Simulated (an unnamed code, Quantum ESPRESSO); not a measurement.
# Work-function anisotropy of Ag, part 2 of 6

Aim: the work function of the low-index faces of Ag, their order, and how far the functional matters.

Quantum ESPRESSO 7.5; plane-wave DFT, PBE, GBRV ultrasoft pseudopotentials; geometry and cross-check by the unnamed code with PAW datasets.

So far. Step 2 (Relaxation with the unnamed code of (111)): The relaxation lowers the energy by 3 meV an atom. Held were the atoms numbered 3; the forces quoted are those on the free ones.

## 3. SCF with pw.x of (111), PBE

Both faces of the slab are alike, so a plain periodic cell serves and symmetry is kept.

Level of this step: plane-wave DFT, PBE, GBRV ultrasoft pseudopotentials (Quantum ESPRESSO 7.5).

Contents of 111.pbe.in:

```
&control
  prefix = '111.pbe'
  outdir = './out'
  pseudo_dir = './pseudo'
  calculation = 'scf'
  tprnfor = .true.
/
&system
  ibrav = 0
  nat = 5
  ntyp = 1
  ecutwfc = 40
  ecutrho = 200
  occupations = 'smearing'
  smearing = 'mv'
  degauss = 0.02
/
&electrons
  conv_thr = 1e-07
  mixing_beta = 0.4
  electron_maxstep = 120
  mixing_mode = 'local-TF'
/
ATOMIC_SPECIES
  Ag  107.8682  ag_pbe_v1.4.uspp.F.UPF
CELL_PARAMETERS angstrom
  2.89206673507891 0.00000000002887 0.00000000000000
  1.44603336751446 2.50460326203269 0.00000000000000
  0.00000000000000 0.00000000000000 25.44545040390000
ATOMIC_POSITIONS crystal
  Ag  0.666666666667 0.666666666667 0.310231324195
  Ag  -0.000000000000 0.000000000000 0.405682292935
  Ag  0.333333333333 0.333333333333 0.500000000000
  Ag  0.666666666667 0.666666666667 0.594317635494
  Ag  0.000000000000 -0.000000000000 0.689768532101
K_POINTS automatic
  12 12 1 0 0 0
```

Run with:

```
OMP_NUM_THREADS=1 mpirun -n 4 pw.x -nk 4 -in 111.pbe.in > 111.pbe.out
```

What it wrote:

```text
Program PWSCF v.7.5 starts
[citation notice left out]

     Parallel version (MPI & OpenMP), running on       4 processor cores
     Number of MPI processes:                 4
     Threads/MPI process:                     1

     MPI processes distributed on     1 nodes
[...]
Current dimensions of program PWSCF are:
     Max number of different atomic species (ntypx) = 10
     Max number of k-points (npk) =  40000
     Max angular momentum in pseudopotentials (lmaxx) =  4
     Message from routine setup:
     using ibrav=0 with symmetry is DISCOURAGED, use correct ibrav instead

     K-points division:     npool     =       4
     Subspace diagonalization in iterative solution of the eigenvalue problem:
     a serial algorithm will be used

     G-vector sticks info
     --------------------
     sticks:   dense  smooth     PW     G-vecs:    dense   smooth      PW
     Sum         421     313    109                59581    42109    7911

     Using Slab Decomposition

     bravais-lattice index     =            0
     lattice parameter (alat)  =       5.4652  a.u.
     unit-cell volume          =    1243.8099 (a.u.)^3
     number of atoms/cell      =            5
     number of atomic types    =            1
     number of electrons       =        95.00
     number of Kohn-Sham states=           58
     kinetic-energy cutoff     =      40.0000  Ry
     charge density cutoff     =     200.0000  Ry
     scf convergence threshold =      1.0E-07
     mixing beta               =       0.4000
     number of iterations used =            8  local-TF  mixing
     Exchange-correlation=  SLA  PW   PBX  PBC
                           (   1   4   3   4   0   0   0)

     celldm(1)=   5.465214  celldm(2)=   0.000000  celldm(3)=   0.000000
     celldm(4)=   0.000000  celldm(5)=   0.000000  celldm(6)=   0.000000

     crystal axes: (cart. coord. in units of alat)
               a(1) = (   1.000000   0.000000   0.000000 )
               a(2) = (   0.500000   0.866025   0.000000 )
               a(3) = (   0.000000   0.000000   8.798362 )

     reciprocal axes: (cart. coord. in units 2 pi/alat)
               b(1) = (  1.000000 -0.577350  0.000000 )
               b(2) = ( -0.000000  1.154701  0.000000 )
               b(3) = (  0.000000  0.000000  0.113658 )

     PseudoPot. # 1 for Ag read from file:
     ./pseudo/ag_pbe_v1.4.uspp.F.UPF
     Pseudo is Ultrasoft + core correction, Zval = 19.0
     Generated by new atomic code, or converted to UPF format
     Using radial grid of  887 points,  6 beta functions with:
                l(1) =   0
                l(2) =   0
                l(3) =   1
                l(4) =   1
                l(5) =   2
                l(6) =   2
     Q(r) pseudized with  6 coefficients,  rinner =    1.300   1.300   1.300
                                                       1.300   1.300

     atomic species   valence    mass     pseudopotential
     Ag               19.00   107.86820     Ag( 1.00)

     12 Sym. Ops., with inversion, found ( 6 have fractional translation)

   Cartesian axes

     site n.     atom                  positions (alat units)
         1        Ag     tau(   1) = (   1.0000000   0.5773503   2.7295275  )
         2        Ag     tau(   2) = (   0.0000000   0.0000000   3.5693397  )
         3        Ag     tau(   3) = (   0.5000000   0.2886751   4.3991811  )
         4        Ag     tau(   4) = (   1.0000000   0.5773503   5.2290218  )
         5        Ag     tau(   5) = (   0.0000000   0.0000000   6.0688333  )

     number of k points=    19  Marzari-Vanderbilt smearing, width (Ry)=  0.0200
                       cart. coord. in units 2pi/alat
        k(    1) = (   0.0000000   0.0000000   0.0000000), wk =   0.0138889
        k(    2) = (  -0.0000000   0.0962250   0.0000000), wk =   0.0833333
        k(    3) = (  -0.0000000   0.1924501   0.0000000), wk =   0.0833333
        k(    4) = (  -0.0000000   0.2886751   0.0000000), wk =   0.0833333
        k(    5) = (  -0.0000000   0.3849002   0.0000000), wk =   0.0833333
        k(    6) = (  -0.0000000   0.4811252   0.0000000), wk =   0.0833333
        k(    7) = (   0.0000000  -0.5773503   0.0000000), wk =   0.0416667
        k(    8) = (   0.0833333   0.1443376   0.0000000), wk =   0.0833333
        k(    9) = (   0.0833333   0.2405626   0.0000000), wk =   0.1666667
        k(   10) = (   0.0833333   0.3367877   0.0000000), wk =   0.1666667
[...]
k(   19) = (   0.3333333  -0.5773503   0.0000000), wk =   0.0277778

     Dense  grid:    59581 G-vectors     FFT dimensions: (  27,  27, 225)

     Smooth grid:    42109 G-vectors     FFT dimensions: (  24,  24, 200)

     Initial potential from superposition of free atoms

     starting charge      92.4998, renormalised to      95.0000

     negative rho (up, down):  2.830E-03 0.000E+00
     Starting wfcs are   65 randomized atomic wfcs

     Self-consistent Calculation

     iteration #  1     ecut=    40.00 Ry     beta= 0.40
     Davidson diagonalization with overlap
     ethr =  1.00E-02,  avg # of iterations =  6.2

     negative rho (up, down):  2.786E-02 0.000E+00

     total energy              =   -1478.07638289 Ry
     estimated scf accuracy    <       7.71097645 Ry

     iteration #  2     ecut=    40.00 Ry     beta= 0.40
[...]
negative rho (up, down):  4.512E-02 0.000E+00

[...]
total energy              =   -1477.80975031 Ry
     estimated scf accuracy    <       1.63484847 Ry

     iteration #  3     ecut=    40.00 Ry     beta= 0.40
[...]
negative rho (up, down):  4.428E-02 0.000E+00

[...]
total energy              =   -1478.06031904 Ry
     estimated scf accuracy    <       0.02704373 Ry

     iteration #  4     ecut=    40.00 Ry     beta= 0.40
[...]
negative rho (up, down):  4.023E-02 0.000E+00

[...]
total energy              =   -1478.05730436 Ry
     estimated scf accuracy    <       0.01728630 Ry

     iteration #  5     ecut=    40.00 Ry     beta= 0.40
[...]
negative rho (up, down):  3.720E-02 0.000E+00

[...]
total energy              =   -1478.05725642 Ry
     estimated scf accuracy    <       0.00601168 Ry

     iteration #  6     ecut=    40.00 Ry     beta= 0.40
[...]
negative rho (up, down):  2.829E-02 0.000E+00

[...]
total energy              =   -1478.05565202 Ry
     estimated scf accuracy    <       0.00497541 Ry

     iteration #  7     ecut=    40.00 Ry     beta= 0.40
[...]
negative rho (up, down):  1.529E-02 0.000E+00

[...]
total energy              =   -1478.05407540 Ry
     estimated scf accuracy    <       0.00262893 Ry

     iteration #  8     ecut=    40.00 Ry     beta= 0.40
[...]
negative rho (up, down):  3.943E-03 0.000E+00

[...]
total energy              =   -1478.05328795 Ry
     estimated scf accuracy    <       0.00060385 Ry

     iteration #  9     ecut=    40.00 Ry     beta= 0.40
[...]
negative rho (up, down):  4.083E-03 0.000E+00

[...]
total energy              =   -1478.05345548 Ry
     estimated scf accuracy    <       0.00007350 Ry

     iteration # 10     ecut=    40.00 Ry     beta= 0.40
[...]
negative rho (up, down):  2.630E-03 0.000E+00

[...]
total energy              =   -1478.05344698 Ry
     estimated scf accuracy    <       0.00005532 Ry

     iteration # 11     ecut=    40.00 Ry     beta= 0.40
[...]
negative rho (up, down):  2.244E-03 0.000E+00

[...]
total energy              =   -1478.05345347 Ry
     estimated scf accuracy    <       0.00000648 Ry

     iteration # 12     ecut=    40.00 Ry     beta= 0.40
[...]
negative rho (up, down):  2.252E-03 0.000E+00

[...]
total energy              =   -1478.05345428 Ry
     estimated scf accuracy    <       0.00000046 Ry

     iteration # 13     ecut=    40.00 Ry     beta= 0.40
[...]
negative rho (up, down):  2.273E-03 0.000E+00

[...]
End of self-consistent calculation

          k = 0.0000 0.0000 0.0000 (  5425 PWs)   bands (ev):

   -86.3228 -86.3224 -86.2263 -86.1001 -86.0999 -49.8173 -49.7930 -49.7391
   -49.7391 -49.7385 -49.7385 -49.6911 -49.6294 -49.6294 -49.5491 -49.5488
   -49.5225 -49.5225 -49.5223 -49.5223  -1.7337  -1.1031  -0.5913  -0.4149
    -0.4075   0.8463   0.8833   0.9465   0.9465   1.0310   1.0310   1.0701
     1.0701   1.2475   1.2475   1.2699   1.2699   1.4361   1.9469   1.9469
     1.9998   1.9998   2.2548   2.2548   2.4693   2.4693   2.6369   2.6369
     2.8471   4.8726   5.7421   9.1564   9.6836   9.9670  11.3480  11.6481
    13.8791  13.9500

          k =-0.0000 0.0962 0.0000 (  5401 PWs)   bands (ev):

   -86.3221 -86.3216 -86.2256 -86.0993 -86.0991 -49.8151 -49.7922 -49.7476
   -49.7471 -49.7413 -49.7406 -49.6903 -49.6372 -49.6314 -49.5482 -49.5479
   -49.5305 -49.5303 -49.5246 -49.5244  -1.5444  -0.9212  -0.4611  -0.2723
    -0.2547   0.7864   0.8409   0.9018   0.9813   1.0383   1.0707   1.1244
     1.1480   1.1487   1.2319   1.3332   1.3374   1.3657   1.8709   1.8754
     1.9329   2.0125   2.0952   2.2524   2.3235   2.4608   2.4689   2.6427
     3.3520   5.1586   6.1483   9.3080   9.8506  10.0939  11.5064  11.8005
    14.0428  14.1008

          k =-0.0000 0.1925 0.0000 (  5383 PWs)   bands (ev):

   -86.3199 -86.3196 -86.2236 -86.0973 -86.0971 -49.8093 -49.7902 -49.7710
   -49.7694 -49.7470 -49.7463 -49.6896 -49.6585 -49.6369 -49.5527 -49.5525
   -49.5461 -49.5458 -49.5301 -49.5299  -1.0302  -0.4654  -0.1675   0.0260
     0.1380   0.5747   0.7191   0.7622   0.8724   1.0002   1.0992   1.2259
     1.2508   1.2995   1.3470   1.4048   1.4591   1.5291   1.6349   1.7438
     1.8234   1.8932   2.0159   2.1391   2.2401   2.4656   2.6565   2.7586
     4.0341   5.8465   7.1405   9.7574  10.3523  10.4948  11.9895  12.2600
    14.5251  14.5580

          k =-0.0000 0.2887 0.0000 (  5334 PWs)   bands (ev):

   -86.3170 -86.3167 -86.2208 -86.0944 -86.0942 -49.8077 -49.8004 -49.7953
   -49.7875 -49.7547 -49.7540 -49.6902 -49.6863 -49.6443 -49.5825 -49.5823
   -49.5432 -49.5430 -49.5377 -49.5375  -0.4666  -0.1666  -0.0652   0.1496
     0.2173   0.4017   0.5296   0.7599   0.8304   1.0400   1.1401   1.3105
     1.3143   1.5113   1.5778   1.6392   1.6937   1.7562   1.7991   1.8503
     2.0133   2.0697   2.1448   2.2518   2.2548   2.4628   2.6726   3.3099
     4.8439   6.7486   8.4334  10.4969  11.1818  11.2238  12.8004  13.0285
    15.2370  15.2773

          k =-0.0000 0.3849 0.0000 (  5320 PWs)   bands (ev):

   -86.3142 -86.3138 -86.2180 -86.0916 -86.0914 -49.8352 -49.8308 -49.7923
   -49.7849 -49.7626 -49.7617 -49.7133 -49.6908 -49.6518 -49.6124 -49.6122
   -49.5453 -49.5451 -49.5405 -49.5403  -0.3570  -0.2730  -0.1555  -0.1068
     0.0786   0.2035   0.2742   0.7462   0.8874   1.0081   1.2252   1.3436
     1.5017   1.5314   1.8324   1.9330   2.1486   2.1798   2.2428   2.3094
     2.4254   2.4360   2.4923   2.5566   2.7026   2.7096   3.1379   4.2735
     5.8857   7.8209   9.8469  11.4914  12.1431  12.2860  12.5059  13.1174
    13.9052  14.1245

          k =-0.0000 0.4811 0.0000 (  5272 PWs)   bands (ev):

   -86.3120 -86.3117 -86.2160 -86.0895 -86.0893 -49.8573 -49.8529 -49.7933
   -49.7794 -49.7681 -49.7672 -49.7303 -49.6922 -49.6571 -49.6338 -49.6336
   -49.5508 -49.5506 -49.5385 -49.5383  -0.4860  -0.4079  -0.3026  -0.2906
    -0.0533   0.0318   0.1102   0.6490   0.8153   0.8778   1.1428   1.4769
     1.5923   1.7149   1.9561   2.1624   2.3187   2.3598   2.5559   2.6195
     2.6203   2.6711   2.7853   2.8435   2.8579   4.3038   4.8038   5.7142
     7.0781   8.5991   9.9496  10.4761  11.1149  11.9198  13.0198  13.0951
    13.6500  13.9618

[...]
the Fermi energy is     5.6131 ev

!    total energy              =   -1478.05345433 Ry
     estimated scf accuracy    <       0.00000003 Ry
     smearing contrib. (-TS)   =       0.00000851 Ry
     internal energy E=F+TS    =   -1478.05346284 Ry

     The total energy is F=E-TS. E is the sum of the following terms:
     one-electron contribution =  -10636.06795462 Ry
     hartree contribution      =    5326.34392160 Ry
     xc contribution           =    -144.83619329 Ry
     ewald contribution        =    3976.50676348 Ry

     convergence has been achieved in  13 iterations

     negative rho (up, down):  2.273E-03 0.000E+00

     Forces acting on atoms (cartesian axes, Ry/au):

     atom    1 type  1   force =    -0.00000000    0.00000000   -0.00013497
     atom    2 type  1   force =    -0.00000000   -0.00000000   -0.00041470
     atom    3 type  1   force =     0.00000000    0.00000000    0.00000000
     atom    4 type  1   force =     0.00000000    0.00000000    0.00041470
     atom    5 type  1   force =     0.00000000   -0.00000000    0.00013497

     Total force =     0.000617     Total SCF correction =     0.000408
     SCF correction compared to forces is large: reduce conv_thr to get better values

[...]
=------------------------------------------------------------------------------=
   JOB DONE.
=------------------------------------------------------------------------------=
```

Numbers from this step:

* free energy: -20109.9417 eV
* Fermi energy: 5.613 eV

## 4. Electrostatic potential of (111)

plot_num = 11 writes the bare and Hartree potential. It leaves out exchange and correlation, which fade slowly, so it flattens close to the surface.

Contents of 111.pbe.pot.in:

```
&inputpp
  prefix = '111.pbe'
  outdir = './out'
  filplot = '111.pbe.pot.dat'
  plot_num = 11
/
```

Run with:

```
OMP_NUM_THREADS=1 mpirun -n 4 pp.x -in 111.pbe.pot.in > 111.pbe.pot.out
```

What it wrote:

```text
[banner, memory and clock lines left out]
Program POST-PROC v.7.5 starts

          URL

     ./out/111.pbe.save/

     IMPORTANT: XC functional enforced from input :
     Exchange-correlation= PBE
                           (   1   4   3   4   0   0   0)
     Any further DFT definition will be discarded
     Please, verify this is what you really want

     negative rho (up, down):  2.273E-03 0.000E+00

     Calling punch_plot, plot_num =  11
     Writing data to file  111.pbe.pot.dat
     Message from routine chdens:
     namelist plot not found or invalid, exiting
```

Numbers from this step:

* work function of the upper face: 4.530 eV
* slope of the potential above: 4.80e-4 eV/Å
* upper vacuum line continued to the top atoms, over the Fermi level: 4.527 eV
* work function of the lower face: 4.530 eV
* slope of the potential below: -2.41e-4 eV/Å
* lower vacuum line continued to the bottom atoms, over the Fermi level: 4.529 eV

The potential energy, planar mean oscillates, so the rows of the table below give means over windows of 2.49 Å about each position, cut where the curve ends. Its maxima inside the range that stand out by 2 % of the span (Å: eV): 9.0: 1.08, 11.5: 1.05, 13.9: 1.05, 16.4: 1.07. Its minima: 7.9: -22.5, 10.3: -22.7, 12.8: -22.3, 15.2: -22.7, 17.5: -22.5.

Electrostatic potential energy of an electron; zero at the Fermi level. Potential energy, planar mean against z; means over each step:

z (Å), potential energy, planar mean (eV) and a bar from the least value:
```
     1.25        4.5 ##############################
     3.74        4.5 ##############################
     6.23        2.0 ########################
     8.71       -8.6 #
    11.21       -8.9 
    13.70       -9.0 
    16.19       -8.8 
    18.68       -3.2 #############
    21.17        4.5 ##############################
    23.66        4.5 ##############################
```

## 5. SCF with pw.x of (111), PBEsol

The same atoms under a second functional.

Level of this step: plane-wave DFT, PBEsol, GBRV ultrasoft pseudopotentials (Quantum ESPRESSO 7.5).

111.pbesol.in is the input of step 3 with these lines changed:

```diff
@@ -1,3 +1,3 @@
 &control
-  prefix = '111.pbe'
+  prefix = '111.pbesol'
   outdir = './out'
@@ -24,3 +24,3 @@
 ATOMIC_SPECIES
-  Ag  107.8682  ag_pbe_v1.4.uspp.F.UPF
+  Ag  107.8682  ag_pbesol_v1.4.uspp.F.UPF
 CELL_PARAMETERS angstrom
```

Run with:

```
OMP_NUM_THREADS=1 mpirun -n 4 pw.x -nk 4 -in 111.pbesol.in > 111.pbesol.out
```

What it wrote:

```text
[banner, memory and clock lines left out]
Program PWSCF v.7.5 starts
[...]
Message from routine setup:
[...]
number of electrons       =        95.00
     number of Kohn-Sham states=           58
     kinetic-energy cutoff     =      40.0000  Ry
     charge density cutoff     =     200.0000  Ry
[...]
number of k points=    19  Marzari-Vanderbilt smearing, width (Ry)=  0.0200
[...]
Dense  grid:    59581 G-vectors     FFT dimensions: (  27,  27, 225)
[...]
negative rho (up, down):  2.825E-03 0.000E+00
     Starting wfcs are   65 randomized atomic wfcs
[...]
negative rho (up, down):  2.886E-02 0.000E+00
[...]
estimated scf accuracy    <       7.96975831 Ry
[...]
negative rho (up, down):  4.739E-02 0.000E+00
[...]
estimated scf accuracy    <       1.67538856 Ry
[...]
negative rho (up, down):  4.666E-02 0.000E+00
[...]
estimated scf accuracy    <       0.02592715 Ry
[...]
negative rho (up, down):  4.290E-02 0.000E+00
[...]
estimated scf accuracy    <       0.01764047 Ry
[...]
negative rho (up, down):  3.967E-02 0.000E+00
[...]
estimated scf accuracy    <       0.00708417 Ry
[...]
negative rho (up, down):  2.972E-02 0.000E+00
[...]
estimated scf accuracy    <       0.00560977 Ry
[...]
negative rho (up, down):  1.855E-02 0.000E+00
[...]
estimated scf accuracy    <       0.00262647 Ry
[...]
negative rho (up, down):  6.290E-03 0.000E+00
[...]
estimated scf accuracy    <       0.00085015 Ry
[...]
negative rho (up, down):  3.298E-03 0.000E+00
[...]
estimated scf accuracy    <       0.00005770 Ry
[...]
negative rho (up, down):  2.710E-03 0.000E+00
[...]
estimated scf accuracy    <       0.00001851 Ry
[...]
negative rho (up, down):  2.232E-03 0.000E+00
[...]
estimated scf accuracy    <       0.00000382 Ry
[...]
negative rho (up, down):  2.286E-03 0.000E+00
[...]
estimated scf accuracy    <       0.00000062 Ry
[...]
negative rho (up, down):  2.296E-03 0.000E+00
[...]
the Fermi energy is     5.4392 ev
!    total energy              =   -1477.67248790 Ry
     estimated scf accuracy    <       0.00000004 Ry
     smearing contrib. (-TS)   =      -0.00006459 Ry
     internal energy E=F+TS    =   -1477.67242331 Ry
[...]
one-electron contribution =  -10636.52560001 Ry
     hartree contribution      =    5325.67567317 Ry
     xc contribution           =    -143.32925995 Ry
     ewald contribution        =    3976.50676348 Ry
     convergence has been achieved in  13 iterations
     negative rho (up, down):  2.296E-03 0.000E+00
[...]
Total force =     0.016662     Total SCF correction =     0.001186
[...]
```

This step gave:

* free energy: -20104.7584 eV
* Fermi energy: 5.439 eV

## 6. Potential by pp.x of (111)

Contents of 111.pbesol.pot.in:

```
&inputpp
  prefix = '111.pbesol'
  outdir = './out'
  filplot = '111.pbesol.pot.dat'
  plot_num = 11
/
```

Run with:

```
OMP_NUM_THREADS=1 mpirun -n 4 pp.x -in 111.pbesol.pot.in > 111.pbesol.pot.out
```

Numbers from this step:

| Property | Result |
| --- | --- |
| work function of the upper face | 4.665 eV |
| slope of the potential above | 4.20e-4 eV/Å |
| upper vacuum line continued to the top atoms, over the Fermi level | 4.663 eV |
| work function of the lower face | 4.665 eV |
| slope of the potential below | -1.97e-4 eV/Å |
| lower vacuum line continued to the bottom atoms, over the Fermi level | 4.664 eV |

On (111) the work function under PBEsol lies +0.14 eV from PBE's.

[end of part 2 of 6]

[Logs are printed without paths, hosts, clocks, repeated set-up lines and the standing remarks that a program may print on its own settings, such as how far it seeks lower states.]

[Hosts, paths, dates, database ids (printed as entryN), source tags and the programs' standing remarks are cut or masked in the printed files.]

[Maps of the electrostatic potential energy from the unnamed code leave out the sawtooth potential of an applied field or a dipole correction, so their vacuum need not be flat; planar profiles and work functions include it.]
